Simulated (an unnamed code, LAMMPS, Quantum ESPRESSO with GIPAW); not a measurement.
# 29Si and 27Al NMR of a model of silicon aluminium oxynitride glass

Which local units give which NMR lines? A small periodic model is made and every site computed. The system is a silicon aluminium oxynitride glass of 29 atoms, Si8Al2CaMgO9N8.

## (1) Making the glass

A glass has no crystal structure to start from, so one is made by melting and cooling.

2 SiO2, 2 Si3N4, 1 Al2O3, 1 CaO and 1 MgO are placed at random in a cube, melted at 3000 K and cooled at 20 K/ps under a pair potential with partial charges, then annealed from 600 K and put through a short minimisation. The parameters are a working set for making starting structures, not a validated force field for this composition.

glass.data

```
glass

29 atoms
6 atom types

0 7.0406 xlo xhi
0 7.0406 ylo yhi
0 7.0406 zlo zhi

Masses

1 28.085 # Si
2 26.982 # Al
3 40.078 # Ca
4 24.305 # Mg
5 15.999 # O
6 14.007 # N

Atoms # charge

1 1 2.4000 2.0370 4.4582 2.4888
2 1 2.4000 0.4537 4.6610 3.6629
3 1 2.4000 6.2794 2.6827 6.5643
4 1 2.4000 2.2696 0.0170 3.2163
5 1 2.4000 6.2339 1.6364 2.2327
6 1 2.4000 5.5219 5.0513 0.9149
7 1 2.4000 3.7082 2.7497 1.7576
8 1 2.4000 4.9755 0.1142 1.4389
9 2 1.8000 3.8785 5.6750 4.7879
10 2 1.8000 5.9926 0.2688 4.0503
11 3 1.2000 1.8194 4.4883 6.7979
12 4 1.2000 2.0959 6.9211 4.9701
13 5 -1.2000 2.0436 2.6370 0.9817
14 5 -1.2000 2.2689 6.1225 1.6891
15 5 -1.2000 5.0714 4.1875 2.4804
16 5 -1.2000 5.0504 1.9109 4.0795
17 5 -1.2000 5.9715 0.2703 6.9423
18 5 -1.2000 0.1899 2.9958 4.6820
19 5 -1.2000 0.6609 6.2301 6.9585
20 5 -1.2000 3.1434 3.7959 5.1176
21 5 -1.2000 3.9199 3.4242 6.8821
22 6 -1.8000 3.4163 6.4325 6.7355
23 6 -1.8000 5.6824 4.5562 5.8528
24 6 -1.8000 7.0155 5.7081 1.5804
25 6 -1.8000 4.7772 0.8740 5.6364
26 6 -1.8000 2.3203 1.6717 4.4801
27 6 -1.8000 6.6029 3.2635 1.4243
28 6 -1.8000 1.5089 1.0580 0.1537
29 6 -1.8000 0.6819 1.0501 5.4407
```

in.glass

```
units metal
atom_style charge
boundary p p p
read_data glass.data
pair_style hybrid/overlay coul/dsf 0.25 8.0 pedone 5.5
pair_coeff * * coul/dsf
pair_coeff 1 1 pedone 0 1 1 20 # Si-Si
pair_coeff 1 2 pedone 0 1 1 20 # Si-Al
pair_coeff 1 3 pedone 0 1 1 20 # Si-Ca
pair_coeff 1 4 pedone 0 1 1 20 # Si-Mg
pair_coeff 1 5 pedone 0.340554 2.0067 2.1 1 # Si-O
pair_coeff 1 6 pedone 0.44272 2.0067 2.2 1 # Si-N
pair_coeff 2 2 pedone 0 1 1 20 # Al-Al
pair_coeff 2 3 pedone 0 1 1 20 # Al-Ca
pair_coeff 2 4 pedone 0 1 1 20 # Al-Mg
pair_coeff 2 5 pedone 0.361581 1.900442 2.164818 0.9 # Al-O
pair_coeff 2 6 pedone 0.470055 1.900442 2.264818 0.9 # Al-N
pair_coeff 3 3 pedone 0 1 1 20 # Ca-Ca
pair_coeff 3 4 pedone 0 1 1 20 # Ca-Mg
pair_coeff 3 5 pedone 0.030211 2.241334 2.923245 5 # Ca-O
pair_coeff 3 6 pedone 0.0392743 2.241334 3.023245 5 # Ca-N
pair_coeff 4 4 pedone 0 1 1 20 # Mg-Mg
pair_coeff 4 5 pedone 0.038908 2.281 2.586153 5 # Mg-O
pair_coeff 4 6 pedone 0.0505804 2.281 2.686153 5 # Mg-N
pair_coeff 5 5 pedone 0.042395 1.379316 3.618701 22 # O-O
pair_coeff 5 6 pedone 0.042395 1.379316 3.763449 22 # O-N
pair_coeff 6 6 pedone 0.042395 1.379316 3.913987 22 # N-N
neigh_modify every 1 delay 0 check yes one 4000
minimize 1e-6 1e-6 300 3000
reset_timestep 0
timestep 0.001
velocity all create 3000 1044 mom yes rot yes
thermo_style custom step temp pe press vol density
thermo 5000
fix 1 all nvt temp 3000 3000 0.1
run 20000
unfix 1
timestep 0.002
thermo 5625
dump 1 all custom 13500 quench.dump id type xs ys zs
dump_modify 1 sort id
fix 2 all nvt temp 3000 300 0.1
run 67500
unfix 2
undump 1
thermo 2500
fix 3 all npt temp 600 300 0.1 iso 1.0 1.0 1.0
run 15000
unfix 3
fix 4 all box/relax iso 0.0
minimize 1e-10 1e-8 2000 20000
write_dump all custom final.dump id type xs ys zs modify sort id
```

On the command line:

```
$ lmp -in in.glass -log none -nocite
```

Numbers of over 12 decimals in the logs are rounded to 6 here.

The program printed:

```text
LAMMPS
  orthogonal box = (0 0 0) to (7.0406 7.0406 7.0406)
  29 atoms
   Step          Temp          E_pair         E_mol          TotEng         Press
         0   0             -247.23393      0             -247.23393      526393.27
        54   0             -565.69228      0             -565.69228      8648.937
Minimization stats:
  Stopping criterion = linesearch alpha is zero
  Energy initial, next-to-last, final =
     -247.233927150855  -565.692280788355  -565.692280788355
   Step          Temp          PotEng         Press          Volume        Density
         0   3000          -565.69228      41879.218      349.00288      2.8503653
      5000   2827.9851     -560.47236      146677.69      349.00288      2.8503653
     10000   3336.5412     -558.72517      54709.567      349.00288      2.8503653
     15000   3515.7682     -563.5689       128334.49      349.00288      2.8503653
     20000   3811.5671     -563.00308      46584.418      349.00288      2.8503653
   Step          Temp          PotEng         Press          Volume        Density
     20000   3811.5671     -563.00308      46584.418      349.00288      2.8503653
     22500   3115.2639     -558.99312      116881.04      349.00288      2.8503653
     28125   3057.5508     -562.592        38767.06       349.00288      2.8503653
     33750   1876.8581     -564.03142      29043.756      349.00288      2.8503653
     39375   2179.8763     -563.37751      50698.2        349.00288      2.8503653
     45000   2035.3345     -566.09973      46550.634      349.00288      2.8503653
     50625   1844.0366     -567.37447      111342.88      349.00288      2.8503653
     56250   1458.9981     -569.79713      42371.279      349.00288      2.8503653
     61875   1408.7125     -568.88829      47874.787      349.00288      2.8503653
     67500   1284.5335     -571.01681      38832.792      349.00288      2.8503653
     73125   824.61703     -571.71547      74271.102      349.00288      2.8503653
     78750   622.41154     -572.09659      55417.415      349.00288      2.8503653
     84375   427.50192     -572.9894       33126.008      349.00288      2.8503653
     87500   283.35466     -573.50035      48965.131      349.00288      2.8503653
   Step          Temp          PotEng         Press          Volume        Density
     87500   283.35466     -573.50035      48965.131      349.00288      2.8503653
     90000   658.2158      -572.28222     -9386.0565      359.03827      2.7706954
     92500   515.92805     -572.58576     -16742.669      366.05445      2.7175894
     95000   368.29077     -572.70256     -5654.5828      358.33954      2.776098
     97500   428.56291     -572.78372     -19933.225      358.44307      2.7752962
    100000   360.21959     -573.25547      10308.542      355.66481      2.7969753
    102500   322.83468     -573.62885     -8790.6327      360.28902      2.7610769
WARNING: Energy due to 1 extra global DOFs will be included in minimizer energies
   Step          Temp          PotEng         Press          Volume        Density
    102500   322.83468     -573.62885     -8790.6327      360.28902      2.7610769
    102595   322.83468     -574.46683      3773.1906      356.06671      2.7938183
Minimization stats:
  Stopping criterion = linesearch alpha is zero
  Energy initial, next-to-last, final =
     -573.628852275022  -574.466833371836  -574.466833371836
```

## (2) Relaxing the model

Shieldings move by ppm for hundredths of an ångström, so the atoms must first be relaxed by DFT. Cell and atoms are free.

This step: DFT, PBE, plane waves, PAW, scalar-relativistic, relaxation; PAW set soft_1 (unnamed code).

input.yaml

```yaml
crystal:
  lattice:
    - [7.087783736, 0.0, 0.0]
    - [0.0, 7.087783736, 0.0]
    - [0.0, 0.0, 7.087783736]
  atoms:
    - { symbol: Si, position: [0.173607, 0.925361, 0.018666] }
    - { symbol: Si, position: [0.825881, 0.579462, 0.358229] }
    - { symbol: Si, position: [0.179203, 0.230016, 0.723613] }
    - { symbol: Si, position: [0.528249, 0.898321, 0.391147] }
    - { symbol: Si, position: [0.084077, 0.914164, 0.446978] }
    - { symbol: Si, position: [0.91654, 0.584209, 0.927127] }
    - { symbol: Si, position: [0.52905, 0.638802, 0.066258] }
    - { symbol: Si, position: [0.508887, 0.180538, 0.012198] }
    - { symbol: Al, position: [0.768045, 0.910433, 0.777688] }
    - { symbol: Al, position: [0.827932, 0.261568, 0.674489] }
    - { symbol: Ca, position: [0.305818, 0.62772, 0.717902] }
    - { symbol: Mg, position: [0.50327, 0.318587, 0.387433] }
    - { symbol: O, position: [0.336932, 0.755166, 0.02599] }
    - { symbol: O, position: [0.670476, 0.92852, 0.561593] }
    - { symbol: O, position: [0.924681, 0.535651, 0.151083] }
    - { symbol: O, position: [0.067409, 0.953418, 0.213777] }
    - { symbol: O, position: [0.758791, 0.398596, 0.480975] }
    - { symbol: O, position: [0.339933, 0.327616, 0.601476] }
    - { symbol: O, position: [0.020407, 0.805033, 0.885117] }
    - { symbol: O, position: [0.967647, 0.710794, 0.469474] }
    - { symbol: O, position: [0.484369, 0.413038, 0.062951] }
    - { symbol: "N", position: [0.279425, 0.11324, 0.913719] }
    - { symbol: "N", position: [0.690444, 0.676937, 0.888962] }
    - { symbol: "N", position: [0.616964, 0.68608, 0.284962] }
    - { symbol: "N", position: [0.696641, 0.146365, 0.867683] }
    - { symbol: "N", position: [0.524865, 0.076528, 0.228032] }
    - { symbol: "N", position: [0.02134, 0.417932, 0.795668] }
    - { symbol: "N", position: [0.312199, 0.862453, 0.485118] }
    - { symbol: "N", position: [0.019305, 0.092612, 0.597941] }
  symmetry: { detect: false }
kpoints:
  mp_grid: { grid: [2, 2, 2] }
scf:
  occupations: { method: fermi_dirac, width: 0.05 }
hamiltonian:
  xc: pbe
  pseudopotentials: { kind: paw, paw: { folder: soft_1 } }
output:
  forces: true
  stress: true
relax:
  f_tol: 0.04
  max_steps: 160
  escape_saddle: false
  cell: { stress_tol: 0.4, fix: [] }
```

On the command line:

```
$ dft run input.yaml --threads 4 --pin off --max-ram 14336MiB --backend cpu --events-out ev --progress --plain --runs-dir out
```

The program printed:

```text
Engine: dft, aarch64-unknown-linux-gnu
Pseudopotentials: kind: paw
Pseudopotential: Si, paw, valence charge 4, recommended cutoff 420 eV (normal), soft_1/Si.paw
Pseudopotential: Al, paw, valence charge 3, recommended cutoff 420 eV (normal), soft_1/Al.paw
Pseudopotential: Ca, paw, valence charge 10, recommended cutoff 420 eV (normal), soft_1/Ca.paw
Pseudopotential: Mg, paw, valence charge 10, recommended cutoff 420 eV (normal), soft_1/Mg.paw
Pseudopotential: O, paw, valence charge 6, recommended cutoff 420 eV (normal), soft_1/O.paw
Pseudopotential: N, paw, valence charge 5, recommended cutoff 420 eV (normal), soft_1/N.paw
Functional definition: PBE
  parameter kappa = 0.804
  parameter beta = 0.066725
  exchange = pbe_x(kappa = kappa, mu = beta*pi^2/3)
  correlation = pbe_c(beta = beta)
Crystal: 29 atoms, lattice volume = 356.067 Å³
Basis set: ecut = 420 eV, 6979 PW (Γ), exchange–correlation on 96×96×96 points (8 copies of the dense FFT grid, shifted against one another)
Bands: 105, of which v1, the nominal top of the filled ones, is band 76 counted from 1 (75 counted from 0)
Symmetry: 1 space group operations
k-points: 8
Non-local potential: Si, projectors of the file, l = 0: 2, l = 1: 2, l = 2: 1
Non-local potential: Al, projectors of the file, l = 0: 2, l = 1: 2, l = 2: 1
Non-local potential: Ca, projectors of the file, l = 0: 3, l = 1: 2, l = 2: 2
Non-local potential: Mg, projectors of the file, l = 0: 3, l = 1: 2, l = 2: 1
Non-local potential: O, projectors of the file, l = 0: 2, l = 1: 2, l = 2: 1
Non-local potential: N, projectors of the file, l = 0: 2, l = 1: 2, l = 2: 1
PAW form: soft (Blöchl's): semilocal exchange-correlation on the pseudo side does not see the compensation charge
PAW one-centre angular grid: Si, 110 points (default); XC on 64 Gauss nodes
PAW one-centre angular grid: Al, 110 points (default); XC on 64 Gauss nodes
PAW one-centre angular grid: Ca, 110 points (default); XC on 64 Gauss nodes
PAW one-centre angular grid: Mg, 110 points (default); XC on 64 Gauss nodes
PAW one-centre angular grid: O, 110 points (default); XC on 64 Gauss nodes
PAW one-centre angular grid: N, 110 points (default); XC on 64 Gauss nodes
Initial density: superposition of atomic densities (chi_scale 0.1, normalization cell, long waves kept (reshape's long-wave potential 0.32 eV rms))
Initial wavefunctions: pseudopotential atomic-orbital guess
Functional: x = pbe(κ = 0.804, μ = 0.219515), c = pbe(β = 0.066725)
SCF iter   1: F=—  HF=-18135.895843 eV  |F-HF|=—  |Δ(HF+E_count)|=         —  Δρ=1.30e-1  dr2=7.85e1  ethr=3.10e-3  ⟨swp⟩=10.9  Hψ=4727  notcnv=0  defer=80
preconditioner: auto → Resta (q_TF=auto, 2.367 Å⁻¹)  ε∞=3.5  [insulator: Δε(μ)=2.619 eV  Ē_g=14.414 eV  σ=0.050 eV  W_gap=1.00  n_scr=80 (ndim 8)  ℏωp=22.9 eV  f_vac=0.032  D(μ)=0.00/eV (n_scr^D=0)  ε∞_Penn≈3.5]
SCF iter   2: F=—  HF=-18113.425666 eV  |F-HF|=—  |Δ(HF+E_count)|=    2.25e1  Δρ=4.66e-2  dr2=8.22e0  ethr=3.10e-3  ⟨swp⟩=3.2  Hψ=1841  notcnv=0  defer=180
SCF iter   3: F=—  HF=-18111.577789 eV  |F-HF|=—  |Δ(HF+E_count)|=    1.85e0  Δρ=2.19e-2  dr2=2.03e0  ethr=3.10e-3  ⟨swp⟩=4.5  Hψ=1977  notcnv=0  defer=167
SCF iter   4: F=—  HF=-18111.164645 eV  |F-HF|=—  |Δ(HF+E_count)|=   4.13e-1  Δρ=6.86e-3  dr2=1.63e-1  ethr=1.34e-3  ⟨swp⟩=4.5  Hψ=1221  notcnv=0  defer=167
SCF iter   5: F=—  HF=-18111.155878 eV  |F-HF|=—  |Δ(HF+E_count)|=   8.77e-3  Δρ=2.63e-3  dr2=2.45e-2  ethr=1.07e-4  ⟨swp⟩=3.4  Hψ=1574  notcnv=0  defer=173
SCF iter   6: F=—  HF=-18111.163180 eV  |F-HF|=—  |Δ(HF+E_count)|=   7.30e-3  Δρ=8.14e-4  dr2=3.38e-3  ethr=1.61e-5  ⟨swp⟩=2.0  Hψ=1214  notcnv=0  defer=173
SCF iter   7: F=—  HF=-18111.166014 eV  |F-HF|=—  |Δ(HF+E_count)|=   2.83e-3  Δρ=4.16e-4  dr2=6.11e-4  ethr=2.23e-6  ⟨swp⟩=2.0  Hψ=1192  notcnv=0  defer=173
[...]
SCF converged after 4 iterations
Free energy (F): -18112.593198 eV
Harris-Foulkes:  -18112.593198 eV  (|F-HF|=3.61e-8)
Internal energy: -18112.593198 eV  (E = F + TS)
E sigma→0 (E₀):  -18112.593198 eV
Fermi energy:    7.380467 eV
--- Per-component energies (eV) ---
  E_band       = -749.601551
  E_kinetic    = 3329.392038
  E_local      = -9479.285874  (includes V_loc(G=0)·N_el)
  E_nonlocal   = 1222.874407
  E_hartree    = 3480.352951
  E_xc         = -1820.132169
  E_vxc        = -2083.383477  (∫ρ·V_xc dr)
  E_paw        = -8696.740662  (= ΣΔE_a)
  E_vpaw       = -699.920735  (= ΣTr[D̂ρ^β])
  E_aug_tail   = 0.014661  (compensation charges beyond the density's cutoff)
  E_ewald      = -6149.068551
  E_smearing   = -0.000000  (= −TS)
  E_closure    = -0.000000  (closes the sum)
  Σ components = -18112.593198   (vs F -18112.593198, Δ=0.00e0)
--- Forces (eV/Å), atoms counted from 1 ---
  atom   1  Si    -0.02319923    -0.01596763    -0.02475763
  atom   2  Si     0.01075414    -0.01080934     0.01492519
  atom   3  Si    -0.00154991     0.01885008    -0.01213364
  atom   4  Si    -0.03004393     0.01753012     0.00469968
  atom   5  Si     0.02572169    -0.00222028     0.02454754
  atom   6  Si     0.03387899    -0.00683577    -0.01612726
  atom   7  Si    -0.00954457     0.02252070    -0.01362349
  atom   8  Si    -0.00136557    -0.01541188     0.00106050
  atom   9  Al    -0.03804746     0.01424558    -0.03333087
  atom  10  Al     0.03447674     0.02295021    -0.02325184
  atom  11  Ca     0.00360102     0.01146276    -0.02353789
  atom  12  Mg    -0.00514529     0.01456988    -0.00611514
  atom  13  O      0.00911127     0.00607169     0.01514172
  atom  14  O      0.03033720    -0.02046284     0.03798605
[...]
atom  25  N     -0.01931999    -0.03927322    -0.01521932
  atom  26  N      0.00697363    -0.01665950     0.01490493
  atom  27  N     -0.03102875    -0.01078640    -0.00453051
  atom  28  N     -0.00151366     0.00770315     0.00326359
  atom  29  N      0.00744272    -0.01304249    -0.01776917
  max |Σ_I F_I| component: 3.72e-5 eV/Å
--- Stress (GPa, compression-positive) ---
       -0.125543       0.023925      -0.041436
        0.023936      -0.125151       0.013134
       -0.041427       0.013139      -0.078412
  P = ⅓ Tr σ = -0.1097 GPa (-1.097 kbar)
--- Relaxed structure (12 steps of the walk, 12 accepted, 2 SCFs on fresh bases) ---
  F+E_penalty+E_count = -18112.59319830 eV   max|allowed force component| = 3.927e-2 eV/Å   (the final SCF, on the basis selected at the relaxed cell)
  cell:  # Å, volume = 365.2748 Å³
    - [7.375855, -0.029315, 0.337832]
    - [-0.029315, 6.967611, 0.054444]
    - [0.337832, 0.054444, 7.123648]
  atoms:
    - { symbol: Si, position: [0.203187, 0.917360, 0.032152] }
    - { symbol: Si, position: [0.810838, 0.599284, 0.359690] }
    - { symbol: Si, position: [0.174887, 0.222782, 0.730969] }
    - { symbol: Si, position: [0.494666, 0.889676, 0.379936] }
    - { symbol: Si, position: [0.085537, 0.914425, 0.448080] }
    - { symbol: Si, position: [0.938875, 0.591853, 0.941564] }
    - { symbol: Si, position: [0.558338, 0.636379, 0.059420] }
    - { symbol: Si, position: [0.502432, 0.174530, 0.0029704] }
    - { symbol: Al, position: [0.759185, 0.917265, 0.735451] }
    - { symbol: Al, position: [0.836509, 0.288272, 0.688063] }
    - { symbol: Ca, position: [0.316997, 0.624435, 0.712948] }
    - { symbol: Mg, position: [0.512749, 0.312508, 0.379437] }
    - { symbol: O, position: [0.373736, 0.756730, 0.019406] }
    - { symbol: O, position: [0.608875, 0.930858, 0.559765] }
    - { symbol: O, position: [0.937707, 0.536832, 0.169072] }
    - { symbol: O, position: [0.073574, 0.969410, 0.221840] }
    - { symbol: O, position: [0.750111, 0.404746, 0.487635] }
    - { symbol: O, position: [0.331825, 0.329479, 0.588813] }
    - { symbol: O, position: [0.074338, 0.785474, 0.900522] }
    - { symbol: O, position: [0.918481, 0.744194, 0.493639] }
    - { symbol: O, position: [0.485559, 0.411500, 0.060676] }
    - { symbol: N, position: [0.287327, 0.114503, 0.909084] }
    - { symbol: N, position: [0.730635, 0.681740, 0.884900] }
    - { symbol: N, position: [0.608864, 0.679810, 0.285276] }
    - { symbol: N, position: [0.689067, 0.144936, 0.853390] }
    - { symbol: N, position: [0.497691, 0.075185, 0.222714] }
    - { symbol: N, position: [0.026151, 0.414657, 0.799536] }
    - { symbol: N, position: [0.285228, 0.817141, 0.471083] }
    - { symbol: N, position: [0.00901983, 0.083195, 0.618217] }
```

The job ended after 70 s (4 threads of Arm Neoverse V1, shared host; peak memory 1.2 GiB; 4.4 min of CPU time).

Relaxation path:

| step | energy less that of the first step (eV) | largest force component (eV/Å) | pressure (GPa) | volume (Å³) |
| --- | --- | --- | --- | --- |
| 1 | 0.0000 | 2.3839 | 2.85 | 356.07 |
| 2 | -0.7313 | 1.4422 | 1.90 | 357.12 |
| 3 | -1.0832 | 0.4301 | 0.15 | 359.37 |
| 4 | -1.1897 | 0.4962 | -0.18 | 359.89 |
| 5 | -1.2709 | 0.2482 | -0.19 | 360.87 |
| 6 | -1.3391 | 0.3052 | 0.05 | 363.02 |
| 7 | -1.3611 | 0.1318 | 0.01 | 363.54 |
| 8 | -1.3650 | 0.1084 | 0.01 | 364.03 |
| 9 | -1.3688 | 0.0998 | -0.01 | 363.98 |
| 10 | -1.3710 | 0.0254 | 0.01 | 364.04 |
| 11* | -1.4197 | 0.0256 | 0.21 | 364.04 |
| 12 | -1.4220 | 0.0578 | 0.17 | 364.53 |
| 13 | -1.4238 | 0.0392 | -0.11 | 365.27 |
| 14* | -1.4266 | 0.0393 | -0.11 | 365.27 |

Relaxation steps marked * repeat the geometry before them on a plane-wave basis chosen anew for their cell, so energy and pressure can jump there.

| cell as run | before | after | change |
| --- | --- | --- | --- |
| a (Å) | 7.088 | 7.384 | +4.2 % |
| b (Å) | 7.088 | 6.968 | -1.7 % |
| c (Å) | 7.088 | 7.132 | +0.6 % |
| α (°) | 90.00 | 89.13 | -1.0 % |
| β (°) | 90.00 | 84.66 | -5.9 % |
| γ (°) | 90.00 | 90.45 | +0.5 % |
| volume (Å³/atom) | 12.28 | 12.60 | +2.6 % |

The atoms that moved most (Å, as changes of fractional coordinates times the final cell):

| atom | dx | dy | dz | length |
| --- | --- | --- | --- | --- |
| O14 | -0.455 | 0.018 | -0.034 | 0.457 |
| O20 | -0.355 | 0.235 | 0.157 | 0.454 |
| O19 | 0.404 | -0.137 | 0.127 | 0.445 |
| N28 | -0.202 | -0.316 | -0.112 | 0.391 |
| Al9 | -0.080 | 0.046 | -0.304 | 0.317 |
| N23 | 0.295 | 0.032 | -0.015 | 0.297 |
| Si4 | -0.251 | -0.060 | -0.092 | 0.274 |
| O13 | 0.269 | 0.009 | -0.034 | 0.272 |

The relaxed structure:

```xyz
29
Lattice="7.3759 -0.0293 0.3378 -0.0293 6.9676 0.0544 0.3378 0.0544 7.1236" Properties=species:S:1:pos:R:3 pbc="T T T"
Si    1.4826    6.3876    0.3476
Si    6.0846    4.1714    2.8689
Si    1.5304    1.5869    5.2784
Si    3.7509    6.2051    2.9221
Si    0.7555    6.3932    3.2706
Si    7.2257    4.1475    7.0568
Si    4.1196    4.4209    0.6466
Si    3.7018    1.2015    0.2004
Al    5.8212    6.4089    5.5455
Al    6.3940    2.0215    5.1998
Ca    2.5607    4.3803    5.2199
Mg    3.9010    2.1831    2.8932
O     2.7410    5.2627    0.3057
O     4.6528    6.4985    4.2439
O     6.9578    3.7222    1.5504
O     0.5892    6.7644    1.6579
O     5.6856    2.8247    3.7492
O     2.6368    2.3180    4.3245
O     0.8295    5.5197    6.4829
O     6.9195    5.1852    3.8673
O     3.5898    2.8562    0.6187
N     2.4230    0.8389    6.5793
N     5.6680    4.7769    6.5877
N     4.5673    4.7343    2.2749
N     5.3665    1.0361    6.3199
N     3.7439    0.5214    1.7588
N     0.4508    2.9319    5.7270
N     2.2390    5.7108    3.4967
N     0.2729    0.6131    4.4115
```

[end of part 1 of 3]

[Banner, clock, file and message-heading lines were taken out of the pw.x and gipaw.x logs.]

[Logs are printed without paths, hosts, clocks, repeated set-up lines and the standing remarks that a program may print on its own settings, such as how far it seeks lower states.]

[Hosts, paths, dates, database ids (printed as entryN), source tags and the programs' standing remarks are cut or masked in the printed files.]

[Where a shifted k mesh is named, it is that of the shielding runs; field gradients and relaxations by the unnamed code can have run on the unshifted mesh.]

[This study's Quantum ESPRESSO runs used a patched development version (8.0dev).]
